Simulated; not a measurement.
**1T-CdCl2 monolayer in a perpendicular field**

Wanted: the out-of-plane response of the 1T-CdCl2 monolayer. A positive field points along +c.

Calculated with an electronic-structure code; plane-wave DFT, PBE-D3(BJ), built-in PAW, in the first sound run; inputs show where later runs differ.

## 1. The starting structure

The cell holds 3 atoms: 2 Cl and 1 Cd. Cell: a = 3.910 Å, b = 3.910 Å, c = 19.789 Å, α = 90.0°, β = 90.0°, γ = 120.0°. Vacuum lies along c.

## 2. Relaxing the slab

The starting cell is a guess, so the in-plane lattice and the atoms are relaxed first, with the slab cut off from its images along the normal. The program lengthens the vector along the normal by itself, so c and the volume that it reports differ from the typed ones.

input.yaml reads:

```yaml
crystal:
  lattice:
    - [3.91, 0.0, 0.0]
    - [-1.955, 3.3861593288, 0.0]
    - [0.0, 0.0, 19.788854382]
  atoms:
    - { symbol: Cl, position: [0.6666666667, 0.3333333333, 0.4548014668] }
    - { symbol: Cd, position: [0.0, 0.0, 0.5] }
    - { symbol: Cl, position: [0.3333333333, 0.6666666667, 0.5451985332] }
  periodic: [true, true, false]
kpoints:
  mp_grid: { grid: [12, 12, 1] }
hamiltonian:
  xc: pbe
  dispersion: d3bj
scf:
  occupations: { method: fermi_dirac, width: 0.05 }
  convergence: { dr2_threshold: 1.0e-09 }
relax:
  f_tol: 0.004
  max_steps: 90
  cell: {}
output:
  write_potential: true
  write_density: true
  volumetric_format: npy
```

Launch:

```sh
dft run input.yaml --threads 2 --pin off --max-ram 3072MiB --backend cpu --events-out ev --progress --plain --runs-dir out
```

Numbers of over 12 decimals in the logs are rounded to 6 here.

What it wrote:

```text
Warning: crystal.periodic: the lattice vector that does not repeat stood 0.000° off the slab's normal, 19.789 Å along it as the deck builds it. The run solves the slab on a vector along the normal, 27.378 Å long, with every atom where it was (on the deck's vector they left 18.00 Å outside them, and the widest stretch free of ions among them is 0.89 Å). A fractional position that the run reports is one of the run's ce [...]
Warning: relax.cell: scf.convergence.dr2_threshold = 1e-9 eV is looser than the 2.15862920297e-10 eV advised for a relaxation that steers and ends on the stress (1e-10 eV for each atom of the cell: 3, times the square of relax.cell.stress_2d_tol = 0.05 N/m over 11.8 Å (the atoms' height at the walk's start and 5 Å past either face), 4.241e-2 GPa, over a crystal's default 0.05). What an SCF threshold leaves in a stress goes as its square root, and in the free energy as the threshold itself, and one threshold admits the most on a small cell: [figures from the program's tests cut] Set scf.convergence.dr2_threshold to 2.15862920297e-10 eV or tighter. [rest of the remark cut]
crystal.periodic: the lattice vector that does not repeat stood 0.000° off the slab's normal, 19.789 Å along it as the deck builds it. The run solves the slab on a vector along the normal, 27.378 Å long, with every atom where it was (on the deck's vector they left 18.00 Å outside them, and the widest stretch free of ions among them is 0.89 Å). A fractional position that the run reports is one of the run's cell, which [...]
Engine: dft, aarch64-unknown-linux-gnu
Pseudopotentials: kind: paw
Pseudopotential: Cl, paw, valence charge 7, recommended cutoff 420 eV (normal), Cl.paw
Pseudopotential: Cd, paw, valence charge 20, recommended cutoff 420 eV (normal), Cd.paw
Functional definition: PBE
  parameter kappa = 0.804
  parameter beta = 0.066725
  exchange = pbe_x(kappa = kappa, mu = beta*pi^2/3)
  correlation = pbe_c(beta = beta)
Crystal: 3 atoms, lattice volume = 362.478 Å³
Basis set: ecut = 420 eV, 7207 PW (Γ), exchange–correlation on 54×54×384 points (8 copies of the dense FFT grid, shifted against one another)
Bands: 21, of which v1, the nominal top of the filled ones, is band 17 counted from 1 (16 counted from 0)
Symmetry: 12 space group operations
Space group: P-3m1 (ITA 164), of the structure as read, at distance tolerance 7.1e-5 Å
k-points: 19 of 144
Non-local potential: Cl, projectors of the file, l = 0: 2, l = 1: 2, l = 2: 2
Non-local potential: Cd, projectors of the file, l = 0: 3, l = 1: 2, l = 2: 2, l = 3: 1
PAW form: soft (Blöchl's): semilocal exchange-correlation on the pseudo side does not see the compensation charge
PAW one-centre angular grid: Cl, 110 points (default); XC on 64 Gauss nodes
PAW one-centre angular grid: Cd, 590 points (default); XC on 64 Gauss nodes
Initial density: superposition of atomic densities (neutral atoms: chi_scale 0, normalization atom), corrected by the library's trained network
Initial wavefunctions: pseudopotential atomic-orbital guess
Functional: x = pbe(κ = 0.804, μ = 0.219515), c = pbe(β = 0.066725)
SCF iter   1: F=—  HF=-10415.346819 eV  |F-HF|=—  |Δ(HF+E_count)|=         —  Δρ=7.10e-4  dr2=1.28e-3  ethr=1.77e-3  ⟨swp⟩=14.0  Hψ=3319  notcnv=0
preconditioner: auto → none  [insulator: Δε(μ)=3.916 eV  Ē_g=12.919 eV  σ=0.050 eV  W_gap=1.00  n_scr=16 (ndim 8)  ℏωp=9.9 eV  f_vac=0.807  D(μ)=0.00/eV (n_scr^D=0)  ε∞_Penn≈1.6]
SCF iter   2: F=—  HF=-10415.347718 eV  |F-HF|=—  |Δ(HF+E_count)|=   8.99e-4  Δρ=2.99e-4  dr2=2.30e-4  ethr=3.77e-6  ⟨swp⟩=4.3  Hψ=1475  notcnv=0
SCF iter   3: F=—  HF=-10415.347926 eV  |F-HF|=—  |Δ(HF+E_count)|=   2.08e-4  Δρ=1.35e-4  dr2=3.75e-5  ethr=6.77e-7  ⟨swp⟩=2.5  Hψ=750  notcnv=0
SCF iter   4: F=—  HF=-10415.348081 eV  |F-HF|=—  |Δ(HF+E_count)|=   1.55e-4  Δρ=2.94e-5  dr2=1.98e-6  ethr=1.10e-7  ⟨swp⟩=3.3  Hψ=954  notcnv=0
SCF iter   5: F=—  HF=-10415.348185 eV  |F-HF|=—  |Δ(HF+E_count)|=   1.04e-4  Δρ=7.03e-6  dr2=2.22e-7  ethr=5.81e-9  ⟨swp⟩=2.9  Hψ=911  notcnv=0
SCF iter   6: F=—  HF=-10415.348185 eV  |F-HF|=—  |Δ(HF+E_count)|=   2.48e-7  Δρ=2.47e-6  dr2=1.74e-8  ethr=6.54e-10  ⟨swp⟩=2.7  Hψ=772  notcnv=0
SCF iter   7: F=—  HF=-10415.348185 eV  |F-HF|=—  |Δ(HF+E_count)|=   1.23e-8  Δρ=8.40e-7  dr2=2.05e-9  ethr=5.12e-11  ⟨swp⟩=2.9  Hψ=749  notcnv=0
SCF iter   8: F=-10415.348185 eV  HF=-10415.348185 eV  |F-HF|=5.40e-10  |Δ(HF+E_count)|=   9.53e-9  Δρ=2.06e-7  dr2=8.16e-11  ethr=2.94e-12  ⟨swp⟩=11.6  Hψ=3174  notcnv=0
SCF 1 converged in 8 iterations: F = -10415.348185 eV  dr2 = 8.16e-11
  greatest PAW one-centre occupation: 1.000 electrons in one spin orbital (limit 2), on the Cd atom at site 1 (counted from 0), in its partial waves of l = 0
relax step   1: F+E_penalty+E_count = -10415.34818509 eV  Δ(F+E_penalty+E_count) = +0.000e0 eV  max|allowed force component| = 3.944e0 eV/Å  Δτ_max = 0.0000 Å  P = +13.482 N/m  Ω = 362.478 Å³  fix = [c, alpha, beta]  reactions: c +0.000 N/m  (8 SCF iters, accepted)
Crystal: 3 atoms, lattice volume = 369.529 Å³
Basis set: ecut = 420 eV, 7327 PW (Γ), exchange–correlation on 54×54×384 points (8 copies of the dense FFT grid, shifted against one another)
Initial density: handed on by an earlier stage of this run
Initial wavefunctions: those handed on with the density
iter 1 solved again at ethr=1.41e-4 eV; its pass at ethr=3.10e-3 eV (dr2=4.79e-2 eV) is discarded
SCF iter   1: F=—  HF=-10416.666441 eV  |F-HF|=—  |Δ(HF+E_count)|=         —  Δρ=3.56e-3  dr2=4.84e-2  ethr=1.41e-4  ⟨swp⟩=2.5  Hψ=3170  notcnv=0
preconditioner: auto → none  [insulator: Δε(μ)=4.043 eV  Ē_g=12.613 eV  σ=0.050 eV  W_gap=1.00  n_scr=14 (ndim 8)  ℏωp=9.8 eV  f_vac=0.797  D(μ)=0.00/eV (n_scr^D=0)  ε∞_Penn≈1.6]
SCF iter   2: F=—  HF=-10416.653408 eV  |F-HF|=—  |Δ(HF+E_count)|=   1.30e-2  Δρ=1.71e-3  dr2=4.93e-3  ethr=1.41e-4  ⟨swp⟩=3.0  Hψ=690  notcnv=0
SCF iter   3: F=—  HF=-10416.652669 eV  |F-HF|=—  |Δ(HF+E_count)|=   7.39e-4  Δρ=7.81e-4  dr2=8.98e-4  ethr=1.45e-5  ⟨swp⟩=2.5  Hψ=688  notcnv=0
SCF iter   4: F=—  HF=-10416.652666 eV  |F-HF|=—  |Δ(HF+E_count)|=   3.57e-6  Δρ=1.55e-4  dr2=8.00e-5  ethr=2.64e-6  ⟨swp⟩=3.2  Hψ=772  notcnv=0
SCF iter   5: F=—  HF=-10416.652640 eV  |F-HF|=—  |Δ(HF+E_count)|=   2.55e-5  Δρ=4.15e-5  dr2=3.17e-6  ethr=2.35e-7  ⟨swp⟩=3.1  Hψ=788  notcnv=0
SCF iter   6: F=—  HF=-10416.652732 eV  |F-HF|=—  |Δ(HF+E_count)|=   9.17e-5  Δρ=7.67e-6  dr2=9.79e-8  ethr=9.32e-9  ⟨swp⟩=3.3  Hψ=870  notcnv=0
SCF iter   7: F=—  HF=-10416.652732 eV  |F-HF|=—  |Δ(HF+E_count)|=   7.16e-8  Δρ=1.13e-6  dr2=2.11e-9  ethr=2.88e-10  ⟨swp⟩=3.0  Hψ=786  notcnv=0
[...]
preconditioner: auto → none  [insulator: Δε(μ)=4.079 eV  Ē_g=12.467 eV  σ=0.050 eV  W_gap=1.00  n_scr=14 (ndim 8)  ℏωp=9.9 eV  f_vac=0.785  D(μ)=0.00/eV (n_scr^D=0)  ε∞_Penn≈1.6]
SCF iter   2: F=—  HF=-10417.179762 eV  |F-HF|=—  |Δ(HF+E_count)|=   1.19e-2  Δρ=1.61e-3  dr2=5.82e-3  ethr=1.30e-4  ⟨swp⟩=3.0  Hψ=711  notcnv=0
SCF iter   3: F=—  HF=-10417.178638 eV  |F-HF|=—  |Δ(HF+E_count)|=   1.12e-3  Δρ=7.06e-4  dr2=9.63e-4  ethr=1.71e-5  ⟨swp⟩=2.5  Hψ=672  notcnv=0
SCF iter   4: F=—  HF=-10417.178566 eV  |F-HF|=—  |Δ(HF+E_count)|=   7.12e-5  Δρ=2.11e-4  dr2=9.38e-5  ethr=2.83e-6  ⟨swp⟩=2.8  Hψ=751  notcnv=0
SCF iter   5: F=—  HF=-10417.178553 eV  |F-HF|=—  |Δ(HF+E_count)|=   1.29e-5  Δρ=5.04e-5  dr2=4.49e-6  ethr=2.76e-7  ⟨swp⟩=3.1  Hψ=777  notcnv=0
SCF iter   6: F=—  HF=-10417.178499 eV  |F-HF|=—  |Δ(HF+E_count)|=   5.45e-5  Δρ=8.73e-6  dr2=1.38e-7  ethr=1.32e-8  ⟨swp⟩=2.9  Hψ=841  notcnv=0
SCF iter   7: F=—  HF=-10417.178632 eV  |F-HF|=—  |Δ(HF+E_count)|=   1.33e-4  Δρ=1.74e-6  dr2=5.71e-9  ethr=4.06e-10  ⟨swp⟩=3.0  Hψ=874  notcnv=0
SCF iter   8: F=-10417.178632 eV  HF=-10417.178632 eV  |F-HF|=9.82e-11  |Δ(HF+E_count)|=   2.91e-9  Δρ=3.05e-7  dr2=2.45e-10  ethr=2.94e-12  ⟨swp⟩=11.0  Hψ=3017  notcnv=0
SCF 3 converged in 8 iterations: F = -10417.178632 eV  dr2 = 2.45e-10
relax step   3: F+E_penalty+E_count = -10417.17863235 eV  Δ(F+E_penalty+E_count) = -5.259e-1 eV  max|allowed force component| = 7.303e-1 eV/Å  Δτ_max = 0.1948 Å  P = +1.048 N/m  Ω = 368.093 Å³  energy of the carried Pulay correction = -2.279e-4 eV  fix = [c, alpha, beta]  reactions: c +0.000 N/m  (8 SCF iters, accepted)
[...]
relax step   4: F+E_penalty+E_count = -10417.27372145 eV  Δ(F+E_penalty+E_count) = -9.509e-2 eV  max|allowed force component| = 1.398e-1 eV/Å  Δτ_max = 0.1668 Å  P = -0.905 N/m  Ω = 361.859 Å³  energy of the carried Pulay correction = +2.532e-5 eV  fix = [c, alpha, beta]  reactions: c -0.000 N/m  (8 SCF iters, accepted)
[...]
relax step   5: F+E_penalty+E_count = -10417.28142233 eV  Δ(F+E_penalty+E_count) = -7.701e-3 eV  max|allowed force component| = 3.024e-2 eV/Å  Δτ_max = 0.0097 Å  P = -0.451 N/m  Ω = 358.068 Å³  energy of the carried Pulay correction = +1.814e-4 eV  fix = [c, alpha, beta]  reactions: c -0.000 N/m  (7 SCF iters, accepted)
[...]
relax step   6: F+E_penalty+E_count = -10417.28468691 eV  Δ(F+E_penalty+E_count) = -3.265e-3 eV  max|allowed force component| = 2.136e-2 eV/Å  Δτ_max = 0.0071 Å  P = -0.015 N/m  Ω = 352.320 Å³  energy of the carried Pulay correction = +4.214e-4 eV  fix = [c, alpha, beta]  reactions: c -0.000 N/m  (6 SCF iters, accepted)
[...]
relax step   7: F+E_penalty+E_count = -10417.28489891 eV  Δ(F+E_penalty+E_count) = -2.120e-4 eV  max|allowed force component| = 5.739e-3 eV/Å  Δτ_max = 0.0058 Å  P = +0.007 N/m  Ω = 351.232 Å³  energy of the carried Pulay correction = +4.672e-4 eV  fix = [c, alpha, beta]  reactions: c +0.000 N/m  (7 SCF iters, accepted)
[...]
relax step   8: F+E_penalty+E_count = -10417.28491006 eV  Δ(F+E_penalty+E_count) = -1.115e-5 eV  max|allowed force component| = 9.220e-5 eV/Å  Δτ_max = 0.0013 Å  P = -0.001 N/m  Ω = 351.125 Å³  energy of the carried Pulay correction = +4.717e-4 eV  fix = [c, alpha, beta]  reactions: c -0.000 N/m  (5 SCF iters, accepted)
Initial wavefunctions: pseudopotential atomic-orbital guess (no wavefunctions were taken with the density)
iter 1 solved again at ethr=4.67e-6 eV; its pass at ethr=3.10e-3 eV (dr2=1.59e-3 eV) is discarded
SCF iter   1: F=—  HF=-10417.284388 eV  |F-HF|=—  |Δ(HF+E_count)|=         —  Δρ=2.85e-5  dr2=4.80e-7  ethr=4.67e-6  ⟨swp⟩=3.7  Hψ=4400  notcnv=0
eigensolver tolerance schedule: the retry pair's looser diagonalisation over-reported the residual by 3310.72 of it (diagonalisation noise at an unbounded share of the residual, at the tolerance the schedule requests for it); recorded, not acted on — ethr = c·dr2/N_el stays at c = 1.0e-1
SCF iter   2: F=—  HF=-10417.284502 eV  |F-HF|=—  |Δ(HF+E_count)|=   1.14e-4  Δρ=1.27e-5  dr2=1.42e-7  ethr=1.41e-9  ⟨swp⟩=4.8  Hψ=1356  notcnv=0
SCF iter   3: F=—  HF=-10417.284502 eV  |F-HF|=—  |Δ(HF+E_count)|=   1.04e-7  Δρ=4.94e-6  dr2=4.74e-8  ethr=4.18e-10  ⟨swp⟩=2.2  Hψ=638  notcnv=0
SCF iter   4: F=—  HF=-10417.284502 eV  |F-HF|=—  |Δ(HF+E_count)|=  3.27e-11  Δρ=1.02e-6  dr2=4.35e-9  ethr=1.39e-10  ⟨swp⟩=3.1  Hψ=857  notcnv=0
SCF iter   5: F=-10417.284502 eV  HF=-10417.284502 eV  |F-HF|=1.06e-10  |Δ(HF+E_count)|=  1.51e-10  Δρ=3.73e-7  dr2=1.39e-10  ethr=2.94e-12  ⟨swp⟩=14.8  Hψ=3328  notcnv=0
SCF 9 converged in 5 iterations: F = -10417.284502 eV  dr2 = 1.39e-10
relax step   9: F+E_penalty+E_count = -10417.28450162 eV  Δ(F+E_penalty+E_count) = +4.084e-4 eV  max|allowed force component| = 2.433e-5 eV/Å  Δτ_max = 0.0000 Å  P = -0.004 N/m  Ω = 351.125 Å³  fix = [c, alpha, beta]  reactions: c -0.000 N/m  stress off target by 3.78e-3 N/m on what of the cell is left free  SCF on the basis re-selected at this cell (its energy is not comparable with the rows above)  (5 SCF iters)
basis re-selected at this cell: Δ(F+E_penalty+E_count) = +4.084e-4 eV, ΔP = -0.002 N/m vs the last step (what re-selecting the basis moved, of the pressure what is left beyond the Pulay correction that the steps carried, after the strain that the cell walked since its last selection, with what the two solves' SCF thresholds leave and, on support functions, any second-order correction that the steps lacked; it is no m [...]
SCF converged after 5 iterations
Free energy (F): -10417.284502 eV
Harris-Foulkes:  -10417.284502 eV  (|F-HF|=1.06e-10)
Internal energy: -10417.284502 eV  (E = F + TS)
E sigma→0 (E₀):  -10417.284502 eV
Fermi energy:    -5.930270 eV
--- Per-component energies (eV) ---
  E_band       = -966.804567
  E_kinetic    = 826.084488
  E_local      = -50040.606550  (includes V_loc(G=0)·N_el)
  E_nonlocal   = 92.490541
  E_hartree    = 24578.039528
  E_xc         = -389.795266
  E_vxc        = -464.067690  (∫ρ·V_xc dr)
  E_paw        = -5403.668353  (= ΣΔE_a)
  E_vpaw       = -536.784603  (= ΣTr[D̂ρ^β])
  E_aug_tail   = 0.000193  (compensation charges beyond the density's cutoff)
  E_ewald      = 19920.699666
  E_disp       = -0.528748  (pairwise vdW)
  E_smearing   = -0.000000  (= −TS)
  E_closure    = -0.000000  (closes the sum)
  Σ components = -10417.284502   (vs F -10417.284502, Δ=0.00e0)
--- Forces (eV/Å), atoms counted from 1 ---
  atom   1  Cl     0.00000000    -0.00000000     0.00002433
  atom   2  Cd     0.00000000     0.00000000     0.00000000
  atom   3  Cl     0.00000000     0.00000000    -0.00002433
  max |Σ_I F_I| component: 9.25e-18 eV/Å
--- 2D stress c σ (N/m, compression-positive) ---
       -0.003782      -0.000000      -0.000000
        0.000000      -0.003782      -0.000000
       -0.000000      -0.000000      -0.000000
  P = ½ c Tr σ = -0.0038 N/m
--- Band table (eV; the first three rows and the last of 19) ---
  k-point 0: bands = [... 13 lower, -8.5267, -8.5267, -7.9891, -7.9891, -4.0236, -1.7221 (-1.7221°), -0.2706, -0.2118]
  k-point 1: bands = [... 13 lower, -8.6087, -8.5789, -8.1388, -7.9988, -3.8366, -1.4865 (-1.4865°), -0.1857, -0.1765]
  k-point 2: bands = [... 13 lower, -8.7254, -8.5770, -8.4466, -8.0185, -3.4177, -0.9681 (-0.9681°), -0.1351, 0.0714]
  k-point 18: bands = [... 13 lower, -9.9572, -9.6594, -8.2823, -8.2823, -2.6443, 0.5253, 0.5253, 1.7678]
  ° read free of the cell's end (the report's vacuum.weakly_bound_levels)
--- Relaxed structure (8 steps of the walk, 8 accepted, 1 SCFs on fresh bases) ---
  F+E_penalty+E_count = -10417.28450162 eV   max|allowed force component| = 2.433e-5 eV/Å   (the final SCF, on the basis selected at the relaxed cell)
  cell:  # Å, volume = 351.1255 Å³
    - [3.848286, 0, 0]
    - [-1.924143, 3.332713, 0]
    - [0, 0, 27.377709]
  atoms:
    - { symbol: Cl, position: [0.666667, 0.333333, 0.308243] }
    - { symbol: Cd, position: [0, 0, 0.361405] }
    - { symbol: Cl, position: [0.333333, 0.666667, 0.414566] }
```

Wall time 41 s (2 threads of Arm Neoverse V1, shared host); peak memory 0.59 GiB; 80 s of CPU time.

The steps of the relaxation:

| step | energy less that of the first step (eV) | largest force component (eV/Å) | volume (Å³) |
| --- | --- | --- | --- |
| 1 | 0.0000 | 3.9444 | 362.48 |
| 2 | -1.3045 | 2.0581 | 369.53 |
| 3 | -1.8304 | 0.7303 | 368.09 |
| 4 | -1.9255 | 0.1398 | 361.86 |
| 5 | -1.9332 | 0.0302 | 358.07 |
| 6 | -1.9365 | 0.0214 | 352.32 |
| 7 | -1.9367 | 0.0057 | 351.23 |
| 8 | -1.9367 | 0.0001 | 351.13 |
| 9* | -1.9363 | 0.0000 | 351.13 |

Relaxation steps marked * repeat the geometry before them on a plane-wave basis chosen anew for their cell, so energy and pressure can jump there.

Forces are held to the 12 operations that the run works with; a distortion that breaks them can't arise in this run.

| cell as run | before | after | change |
| --- | --- | --- | --- |
| a (Å) | 3.910 | 3.848 | -1.6 % |
| b (Å) | 3.910 | 3.848 | -1.6 % |

The atoms that moved most (Å, along periodic axes as changes of fractional coordinates times the final cell, across vacuum about the mean position):

| atom | dx | dy | dz | length |
| --- | --- | --- | --- | --- |
| Cl3 | 0.000 | 0.000 | 0.561 | 0.561 |
| Cl1 | 0.000 | 0.000 | -0.561 | 0.561 |

The relaxed structure:

```xyz
3
Lattice="3.8483 0.0000 0.0000 -1.9241 3.3327 0.0000 0.0000 0.0000 27.3777" Properties=species:S:1:pos:R:3
Cl    1.9241    1.1109    8.4390
Cd    0.0000    0.0000    9.8944
Cl    0.0000    2.2218   11.3499
```

Numbers from this step:

| Property | Result |
| --- | --- |
| gap on the k-mesh | 3.965 eV |

The lattice constant a goes from 3.910 to 3.848 Å.

[end of part 1 of 3]

[Logs are printed without paths, hosts, clocks, repeated set-up lines and the standing remarks that a program may print on its own settings, such as how far it seeks lower states.]

[Hosts, paths, dates, database ids (printed as entryN), source tags and the programs' standing remarks are cut or masked in the printed files.]

[Maps of the electrostatic potential energy from the program leave out the sawtooth potential of an applied field or a dipole correction, so their vacuum need not be flat; planar profiles and work functions include it.]
